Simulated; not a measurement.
The system is Ni-Cu-Cu-Cu-Ni stack of (111) layers.

The cell holds 5 atoms: 2 Ni and 3 Cu. Cell: a = 2.487 Å, b = 2.487 Å, c = 40.474 Å, α = 90.0°, β = 90.0°, γ = 120.0°. Vacuum lies along c.

```xyz
5
Lattice="2.4873 0.0000 0.0000 -1.2437 2.1541 0.0000 0.0000 0.0000 40.4739" Properties=species:S:1:pos:R:3
Ni    0.0000    0.0000    5.4714
Cu    0.0000    1.4360    7.5275
Cu    1.2437    0.7180    9.6685
Cu    0.0000    0.0000   11.8094
Ni    0.0000    1.4360   13.8655
```

Level of theory: DFT PBE, scalar-relativistic, plane waves, PAW; PAW set soft_1. Settings: cutoff 420 eV, 8×8×1 k-mesh, Methfessel-Paxton occupations, smearing width 0.2 eV, 12×12×1 scattering mesh, electron occupations off, 2×2×1 q-mesh, PAW set soft 1. This run has no spin polarisation, although Ni can carry a moment. Values taken over the cell's volume include its vacuum. The resistivity is not converged: the component that moves most changes by 14 % between the two finest meshes at 300 K. The structure is a hand-built model.

The cell's resistivity over its height.

In doubt: the program doubts the meshes or the phonons of the coupling sums, which bears on λ, Tc and transport values.

**Question.** Predict the sheet resistance against temperature.

Above the Debye range the phonon population grows as T, and so does the scattering: the resistivity is close to linear in T. The sheet resistance, along x is 37.9 Ω/square at 300 K.

Sheet resistance, along x against temperature:

```tsv
temperature (K)	sheet resistance, along x (Ω/square)
20	0.0293
50	1.11
77	4.04
100	7.38
150	15.2
200	22.9
300	37.9
400	52.4
600	79.7
800	104
```

The run (DFPT phonons and electron-phonon coupling, PBE, Cu3Ni2, 5 atoms, k-mesh 8×8×1, cutoff 420 eV, q-mesh 2×2×1, dense mesh 12×12×1) took 5.4 min on 4 threads of Arm Neoverse V2, shared host.

[Logs are printed without paths, hosts, clocks, repeated set-up lines and the standing remarks that a program may print on its own settings, such as how far it seeks lower states.]

[Hosts, paths, dates, database ids (printed as entryN), source tags and the programs' standing remarks are cut or masked in the printed files.]
